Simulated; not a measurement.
# Scatterers in a linear Be chain, part 2 of 3

Wanted: T(E), conductance and thermopower of the chain with each of a few defects.

DFT PBE, plane waves, PAW; relaxation of a chain's period (the session's first sound run).

So far, conductance of the lead as this run defines it (G₀): step 3 (bands of the perfect wire) 0.00142.

In doubt: warnings of the run leave room for a lower electronic state (step 5), so energies may not be the lowest and differences between runs may mislead.

### Step 5. The open system, 16 atoms, spin collinear, start atoms

This step: DFT PBE, plane waves, PAW; transmission of a junction in a chain.

The cell is now read as a scatterer between two semi-infinite leads, named by two sites one period apart. The scattering states in its self-consistent potential are matched to the leads' states at each energy. One point across is taken, as for a wire in vacuum.

input.yaml reads:

```yaml
crystal:
  lattice:
    - [7.5, 0.0, 0.0]
    - [0.0, 7.5, 0.0]
    - [0.0, 0.0, 36.4686214852]
  atoms:
    - { symbol: Be, position: [0.5, 0.5, 0.0] }
    - { symbol: Be, position: [0.5, 0.5, 0.059106672] }
    - { symbol: Be, position: [0.5, 0.5, 0.118213344] }
    - { symbol: Be, position: [0.5, 0.5, 0.177320016] }
    - { symbol: Be, position: [0.5, 0.5, 0.2424333158] }
    - { symbol: Be, position: [0.5, 0.5, 0.3073050412] }
    - { symbol: Be, position: [0.5, 0.5, 0.3710918684], spin: -0.09 }
    - { symbol: Re, position: [0.5, 0.5, 0.4348395403], spin: 1.99 }
    - { symbol: Be, position: [0.5, 0.5, 0.4989188242], spin: -0.05 }
    - { symbol: Be, position: [0.5, 0.5, 0.564631363], spin: -0.06 }
    - { symbol: Re, position: [0.5, 0.5, 0.6323453126], spin: -2.38 }
    - { symbol: Be, position: [0.5, 0.5, 0.6989965965], spin: -0.08 }
    - { symbol: Be, position: [0.5, 0.5, 0.763573313] }
    - { symbol: Be, position: [0.5, 0.5, 0.822679984] }
    - { symbol: Be, position: [0.5, 0.5, 0.881786656] }
    - { symbol: Be, position: [0.5, 0.5, 0.940893328] }
magnetization:
  spin_polarized: true
kpoints:
  mp_grid: { grid: [1, 1, 4] }
scf:
  occupations: { method: fermi_dirac, width: 0.05 }
hamiltonian:
  xc: pbe
output:
  transmission:
    e_range: [-2, 2]
    de: 0.035
    kmesh: [1, 1]
    reduced_basis: true
    leads: [[15, 0]]
  dos: { projected: true, e_range: [-4, 3] }
  write_potential: true
  write_density: true
  volumetric_format: npy
  elf: true
```

Command:

```bash
dft run input.yaml --threads 4 --pin off --max-ram 8192MiB --backend cpu --events-out ev --progress --plain --runs-dir out
```

Run time: 3.1 min. Hardware: 4 threads of Intel Xeon Platinum 8488C (Sapphire Rapids), shared host; peak memory 2.7 GiB; 11 min of CPU time.

This step gave:

```
energy at zero smearing                                         : -22988.2685 eV
total moment                                                    : -1.394 μB
transmission at the energy nearest the Fermi level, spin up     : 0
transmission at the energy nearest the Fermi level, spin down   : 0
channels at the energy nearest the Fermi level, spin up         : 0
channels at the energy nearest the Fermi level, spin down       : 0
step of the lead's Hamiltonian                                  : 57.9 meV
slowest decay in the lead at the energy nearest the Fermi level : 0.1452 Å⁻¹
conductance of the junction                                     : 3.69e-6 G₀
```

Table of transmission by energy, zero at the Fermi level:

```
energy (eV)  spin up  spin down
     -2.000    0.838      0.963
     -1.790    0.703      0.888
     -1.615    0.614      0.748
     -1.405    0.461      0.592
     -1.370    0.715      0.571
     -1.195    0.591      0.498
     -0.985    0.522      0.483
     -0.810    0.454      0.430
     -0.600    0.211      0.231
     -0.390   0.0431      0.116
     -0.215        0          0
     -0.005        0          0
      0.205   4.2e-4     7.6e-4
      0.415   7.3e-4    0.00156
      0.590  0.00250    0.00735
      0.800   0.0196     0.0842
      1.010    0.123      0.593
      1.185    0.381       1.59
      1.395     1.49       1.61
      1.535     1.92       1.49
      1.605     1.85       1.54
      1.815     1.79       1.84
      1.850     1.81       1.85
```

The open channels of the lead by energy, zero at the Fermi level:

```
energy (eV)  spin up  spin down
     -2.000        1          1
     -1.895        1          1
     -1.790        1          1
     -1.685        1          1
     -1.615        1          1
     -1.510        1          1
     -1.405        1          1
     -1.300        1          1
     -1.195        1          1
     -1.090        1          1
     -0.985        1          1
     -0.915        1          1
     -0.810        1          1
     -0.705        1          1
     -0.600        1          1
     -0.495        1          1
     -0.390        1          1
     -0.285        1          1
     -0.215        0          0
     -0.110        0          0
     -0.005        0          0
      0.100        0          0
      0.205        2          2
      0.310        2          2
      0.415        2          2
      0.485        2          2
      0.590        2          2
      0.695        2          2
      0.800        2          2
      0.905        2          2
      1.010        2          2
      1.115        2          2
      1.185        2          2
      1.290        2          2
      1.395        2          2
      1.500        2          2
      1.605        2          2
      1.710        2          2
      1.815        2          2
      1.885        2          2
```

Projected DOS an atom over height of the atomic layer and energy from the Fermi level. Layers: Be Be Be Be Be Be Be Re Be Be Re Be Be Be Be Be (hydrogen named only where alone); broadened by a Gaussian of 0.15 eV, since few k-points sample the long cell.

Ten even steps from '_' (0.0 states/eV) to '@' (9.7 states/eV), each cell a mean:
```
______________--____::__________
______________..____==__________
______________::____::__________
____________________::__________
________________________________
______________..____::__________
______________--____--__________
________________________________
________________________________
______________++________________
______________@@________________
______________==____**__________
______________..____@@__________
____________________==__________
________________________________
________________________________
________________________________
________________________________
________________________________
________..______________________
______________..________________
____....______..__________....__
```
Columns: height of the atomic layer (Å) from 0 to 34.3 (not evenly spaced); rows upwards: energy from the Fermi level (eV) from -3.98 to 1.47.

Spin density in the ca plane at fractional y = 0.500, with atoms of Be and Re within 0.2 Å of it.

Ten even steps from '0' (-0.32 e/Å³) to '9' (0.65 e/Å³), each cell a mean:
```
33333333333333333333333333333333333333333333
33333333333333333333333333333333333333333333
33333333333333333333333333333333333333333333
33333333333333333333333333333333333333333333
33333333333333333333333333333333333333333333
33333333333333333333333334333333333333333333
33333333333333333333333345543333333333333332
33333333333333333333333468853333333333333322
33333333333333333333223479864333333333332221
33333333333333333333223688885333333333332220
33333333333333333333223578874333333333332220
33333333333333333333333469954333333333333221
33333333333333333333333356643333333333333322
33333333333333333333333344433333333333333332
33333333333333333333333333333333333333333333
33333333333333333333333333333333333333333333
33333333333333333333333333333333333333333333
33333333333333333333333333333333333333333333
33333333333333333333333333333333333333333333
33333333333333333333333333333333333333333333
```
Columns run along c (16.0 Å, from fractional 0.18 to 0.62 of the cell), rows up along a (7.5 Å). Atoms in or near the plane, at fractional coordinates: Be at (0.24, 0.50), Be at (0.31, 0.50), Be at (0.37, 0.50), Re at (0.43, 0.50), Be at (0.50, 0.50), Be at (0.56, 0.50).

Electrostatic potential energy in the ca plane at fractional y = 0.500, with atoms of Be and Re within 0.2 Å of it. With pseudopotentials it is smooth inside the atoms' cores, unlike the true potential.

Values in eV, 11 rows by 16 columns, each cell a mean:
```
  1   1   1   1   1   1   2   2   2   2   2   2   2   2   2   2
  1   1   1   1   1   1   2   2   2   2   2   2   2   2   2   2
  0   1   0   1   1   1   1   2   1   1   1   1   2   1   1   1
 -1   0  -2   0  -2   0   0  -1  -1  -6   0  -1   0   0  -1   0
-14  -5 -22  -3 -20  -8 -11 -16 -15 -40 -10 -19  -8 -10 -18  -8
-26 -11 -40  -5 -36 -16 -23 -30 -25 -45 -18 -36 -17 -20 -33 -15
 -8  -3 -13  -2 -12  -5  -6  -9 -10 -30  -6 -11  -4  -6 -10  -5
  0   0  -1   0  -1   0   1   0   0  -3   0   0   1   0   0   0
  1   1   1   1   1   1   1   2   2   1   2   2   2   2   1   1
  1   1   1   1   1   1   2   2   2   2   2   2   2   2   2   2
  1   1   1   1   1   1   2   2   2   2   2   2   2   2   2   2
```
Columns run along c (16.0 Å, from fractional 0.18 to 0.62 of the cell; values clipped at the 3rd and 97th percentile), rows up along a (7.5 Å). Atoms in or near the plane, at fractional coordinates: Be at (0.24, 0.50), Be at (0.31, 0.50), Be at (0.37, 0.50), Re at (0.43, 0.50), Be at (0.50, 0.50), Be at (0.56, 0.50).

ELF in the ca plane at fractional y = 0.500, with atoms of Be and Re within 0.2 Å of it. It is the smooth field of the valence electrons, not physical close to the nuclei.

Ten even steps from '0' (0.00 × 1e-1) to '9' (9.97 × 1e-1), each cell a mean:
```
00000000000000000000000000000000000000000000
00000000000000000000000000000000000000000000
00000000000000000000000000000000000000000000
00111000011000011111111111111111111100011111
01343111244211134322232222222333223322223322
14776322577522467644454333334455455654445543
36998534899744689865665433334566668886567653
38999625999843899964675445544676479998458753
29999605999921899940475467753573059998127743
49999817999942999930264464563561049998017734
29999706999921899930274466663562059998017744
28999615999932899952575356653575369998348743
37999635899844799865675434434676578987567753
25887423688633578755555433334565567765456543
12565212355321245433343332233344334433234333
01232100122100122221222221122222111111112211
00010000000000000000000110011000000000000000
00000000000000000000000000000000000000000000
00000000000000000000000000000000000000000000
00000000000000000000000001000000000000000000
```
Columns run along c (16.0 Å, from fractional 0.18 to 0.62 of the cell), rows up along a (7.5 Å). Atoms in or near the plane, at fractional coordinates: Be at (0.24, 0.50), Be at (0.31, 0.50), Be at (0.37, 0.50), Re at (0.43, 0.50), Be at (0.50, 0.50), Be at (0.56, 0.50).

The conductance is 3.7e-6 G₀, with 0 spin-up and 0 spin-down channels open in the lead. The lead's Hamiltonian steps by 57.9 meV, which the program calls too much for a lead. The largest term of the program's error estimate is 479 %.

### Step 6. Relaxing the junction, 17 atoms, spin none, start network

This step: DFT PBE, plane waves, PAW; relaxation of a junction in a chain, ends held.

System of this step: linear Be chain, Cl placed at the side, bridge site. The cell holds 17 atoms: 16 Be and 1 Cl. Its edges and angles: a = 7.500 Å, b = 7.500 Å, c = 34.489 Å, α = 90.0°, β = 90.0°, γ = 90.0°. Regions: held atoms, 7 atoms (7 Be); free atoms, 10 atoms (9 Be and 1 Cl). Vacuum lies along a and b. The structure's axis is c.

10 atoms at the defect are free to relax, while 7 stay where the perfect chain has them, so that the ends still repeat as a lead.

input.yaml reads:

```yaml
crystal:
  lattice:
    - [7.5, 0.0, 0.0]
    - [0.0, 7.5, 0.0]
    - [0.0, 0.0, 34.4886214852]
  atoms:
    - { symbol: Be, position: [0.5, 0.5, 0.0] }
    - { symbol: Be, position: [0.5, 0.5, 0.0625] }
    - { symbol: Be, position: [0.5, 0.5, 0.125] }
    - { symbol: Be, position: [0.5, 0.5, 0.1875] }
    - { symbol: Be, position: [0.5, 0.5, 0.25] }
    - { symbol: Be, position: [0.5, 0.5, 0.3125] }
    - { symbol: Be, position: [0.5, 0.5, 0.375] }
    - { symbol: Be, position: [0.5, 0.5, 0.4375] }
    - { symbol: Be, position: [0.5, 0.5, 0.5] }
    - { symbol: Be, position: [0.5, 0.5, 0.5625] }
    - { symbol: Be, position: [0.5, 0.5, 0.625] }
    - { symbol: Be, position: [0.5, 0.5, 0.6875] }
    - { symbol: Be, position: [0.5, 0.5, 0.75] }
    - { symbol: Be, position: [0.5, 0.5, 0.8125] }
    - { symbol: Be, position: [0.5, 0.5, 0.875] }
    - { symbol: Be, position: [0.5, 0.5, 0.9375] }
    - { symbol: Cl, position: [0.5, 0.726729894, 0.525886799] }
kpoints:
  mp_grid: { grid: [1, 1, 2] }
scf:
  occupations: { method: fermi_dirac, width: 0.05 }
hamiltonian:
  xc: pbe
relax:
  constraints: [{ sites: [0, 1, 2, 3, 13, 14, 15] }]
  f_tol: 0.03
  max_steps: 40
```

The job ended after 49 s (4 threads; peak memory 1.7 GiB; 2.9 min of CPU time).

This run has no spin polarisation although its electron count is odd.

Step by step:

```
step  energy less that of the first step (eV)  largest force component (eV/Å)
   1                                   0.0000                          0.8728
   2                                  -0.1155                          0.4340
   3                                  -0.1672                          0.2088
   4                                  -0.1856                          0.4183
   5                                  -0.1968                          0.0771
   6                                  -0.2000                          0.0095
   7                                  -0.2027                          0.0366
   8                                  -0.2048                          0.0502
   9                                  -0.2026                          0.0783
  10                                  -0.2064                          0.0275
  11                                  -0.2049                          0.0661
  12                                  -0.2067                          0.0254
  13                                  -0.2070                          0.0084
```

Relaxation steps 9, 11 were tried and not accepted.

Forces are held to the 2 operations that the run works with; a distortion that breaks them can't arise in this run.

The atoms that moved most (Å):

```
atom     dx     dy      dz  length
Be10  0.000  0.956   0.067   0.958
 Be9  0.000  0.923  -0.043   0.924
Cl17  0.000  0.891   0.175   0.908
Be11  0.000  0.439  -0.039   0.441
 Be8  0.000  0.386   0.068   0.392
Be12  0.000  0.159  -0.046   0.166
 Be7  0.000  0.118   0.074   0.139
 Be6  0.000  0.029   0.053   0.060
```

This step gave:

```
energy at zero smearing : -2528.6070 eV
```

The largest force component on a free atom ends at 0.008 eV/Å, under the limit of 0.03. Cl ends nearest to Be at 2.00 Å and Be at 2.01 Å. 2 atoms of the wire itself, hydrogen apart, moved by over 0.45 Å, up to 0.96 Å.

### Step 7. The open system, 17 atoms, spin none, start network

This step: DFT PBE, plane waves, PAW; transmission of a junction in a chain.

The transmission is computed for this geometry, without spin, unlike the transmission run before.

input.yaml reads:

```yaml
crystal:
  lattice:
    - [7.5, 0.0, 0.0]
    - [0.0, 7.5, 0.0]
    - [0.0, 0.0, 34.4886214852]
  atoms:
    - { symbol: Be, position: [0.5, 0.5, 0.0] }
    - { symbol: Be, position: [0.5, 0.5, 0.0625] }
    - { symbol: Be, position: [0.5, 0.5, 0.125] }
    - { symbol: Be, position: [0.5, 0.5, 0.1875] }
    - { symbol: Be, position: [0.5, 0.500379071, 0.2507773748] }
    - { symbol: Be, position: [0.5, 0.5038627005, 0.3140265349] }
    - { symbol: Be, position: [0.5, 0.5157045344, 0.3771394568] }
    - { symbol: Be, position: [0.5, 0.5514424392, 0.4394708365] }
    - { symbol: Be, position: [0.5, 0.6230742913, 0.498738985] }
    - { symbol: Be, position: [0.5, 0.6274029495, 0.5644365155] }
    - { symbol: Be, position: [0.5, 0.5585781455, 0.6238656399] }
    - { symbol: Be, position: [0.5, 0.5212286282, 0.6861638885] }
    - { symbol: Be, position: [0.5, 0.5062114685, 0.7492538413] }
    - { symbol: Be, position: [0.5, 0.5, 0.8125] }
    - { symbol: Be, position: [0.5, 0.5, 0.875] }
    - { symbol: Be, position: [0.5, 0.5, 0.9375] }
    - { symbol: Cl, position: [0.5, 0.8455576488, 0.5309737869] }
kpoints:
  mp_grid: { grid: [1, 1, 4] }
scf:
  occupations: { method: fermi_dirac, width: 0.05 }
hamiltonian:
  xc: pbe
output:
  transmission:
    e_range: [-2, 2]
    de: 0.035
    kmesh: [1, 1]
    reduced_basis: true
    leads: [[15, 0]]
  dos: { projected: true, e_range: [-4, 3] }
  write_potential: true
  write_density: true
  volumetric_format: npy
```

It took 56 s on 4 threads; peak memory 1.7 GiB; 3.3 min of CPU time.

This step gave:

* energy at zero smearing: -2528.6072 eV
* transmission at the energy nearest the Fermi level, one spin: 0
* step of the lead's Hamiltonian: 7.2 meV
* slowest decay in the lead at the energy nearest the Fermi level: 0.1362 Å⁻¹
* conductance of the junction: 3.45e-5 G₀

Transmission, one spin against energy, zero at the Fermi level:

energy (eV), transmission, one spin and a bar:
```
   -2.000      0.306 ############
   -1.790      0.334 #############
   -1.615      0.364 ##############
   -1.405      0.396 ###############
   -1.195      0.412 ################
   -0.985      0.418 ################
   -0.810      0.436 ################
   -0.600      0.467 ##################
   -0.390      0.375 ##############
   -0.215      0.049 ##
   -0.005      0.000 
    0.205      0.000 
    0.415      0.059 ##
    0.590      0.192 #######
    0.800      0.357 #############
    1.010      0.508 ###################
    1.185      0.627 ########################
    1.395      0.721 ###########################
    1.605      0.771 #############################
    1.815      0.797 ##############################
```

Table of open channels of the lead, one spin by energy, zero at the Fermi level:

```
energy (eV)  open channels of the lead, one spin
      -2.00                                    1
      -1.90                                    1
      -1.79                                    1
      -1.69                                    1
      -1.58                                    1
      -1.48                                    1
      -1.37                                    1
      -1.23                                    1
      -1.12                                    1
      -1.02                                    1
      -0.92                                    1
      -0.81                                    1
      -0.70                                    1
      -0.60                                    1
      -0.49                                    1
      -0.39                                    1
      -0.28                                    1
      -0.18                                    0
      -0.07                                    0
      -0.01                                    0
       0.07                                    0
       0.17                                    0
       0.28                                    2
       0.38                                    2
       0.48                                    2
       0.59                                    2
       0.69                                    2
       0.80                                    2
       0.91                                    2
       1.01                                    2
       1.11                                    2
       1.22                                    2
       1.36                                    2
       1.47                                    2
       1.57                                    2
       1.68                                    2
       1.78                                    2
       1.89                                    2
       1.99                                    2
```

Projected DOS an atom over height of the atomic layer and energy from the Fermi level.  broadened by a Gaussian of 0.15 eV, since few k-points sample the long cell.

Values in states/eV, 12 rows by 16 columns, each cell a mean:
```
0.00 0.00 0.00 0.00 0.00 0.00 0.01 0.02 0.03 0.03 0.01 0.01 0.00 0.00 0.00 0.00
0.00 0.00 0.00 0.00 0.00 0.00 0.01 0.01 0.03 0.03 0.01 0.00 0.00 0.00 0.00 0.00
0.00 0.00 0.00 0.00 0.00 0.01 0.01 0.02 0.04 0.03 0.02 0.01 0.01 0.00 0.00 0.00
0.02 0.02 0.02 0.02 0.03 0.04 0.06 0.10 0.11 0.11 0.09 0.06 0.04 0.02 0.02 0.02
0.13 0.14 0.16 0.15 0.10 0.07 0.12 0.25 0.20 0.23 0.23 0.11 0.07 0.11 0.16 0.16
0.24 0.23 0.16 0.20 0.28 0.21 0.10 0.25 0.24 0.27 0.21 0.10 0.23 0.28 0.18 0.15
0.20 0.21 0.32 0.21 0.20 0.34 0.21 0.21 0.24 0.28 0.17 0.24 0.35 0.17 0.22 0.33
0.34 0.31 0.22 0.35 0.27 0.27 0.35 0.24 0.23 0.26 0.21 0.39 0.23 0.29 0.35 0.20
0.31 0.33 0.36 0.30 0.39 0.31 0.37 0.35 0.20 0.23 0.36 0.36 0.31 0.39 0.27 0.39
0.40 0.41 0.38 0.42 0.37 0.44 0.38 0.50 0.16 0.19 0.57 0.31 0.51 0.33 0.44 0.38
0.54 0.52 0.51 0.55 0.57 0.44 0.77 0.58 0.12 0.12 0.67 0.74 0.41 0.58 0.51 0.51
1.09 1.11 1.15 1.11 1.16 1.27 0.98 0.36 0.05 0.05 0.42 1.03 1.24 1.15 1.14 1.12
```
Columns: height of the atomic layer (Å) from 0 to 32.3 (not evenly spaced); rows upwards: energy from the Fermi level (eV) from -3.98 to 1.47.

The conductance is 3.4e-5 G₀, with 0 channels a spin open in the lead. The lead's Hamiltonian steps by 7.2 meV, which the program lets pass, though it counts in the error estimate. The largest term of the program's error estimate is 62 %.

(Continued in part 3 of 3.)

[Logs are printed without paths, hosts, clocks, repeated set-up lines and the standing remarks that a program may print on its own settings, such as how far it seeks lower states.]

[Hosts, paths, dates, database ids (printed as entryN), source tags and the programs' standing remarks are cut or masked in the printed files.]
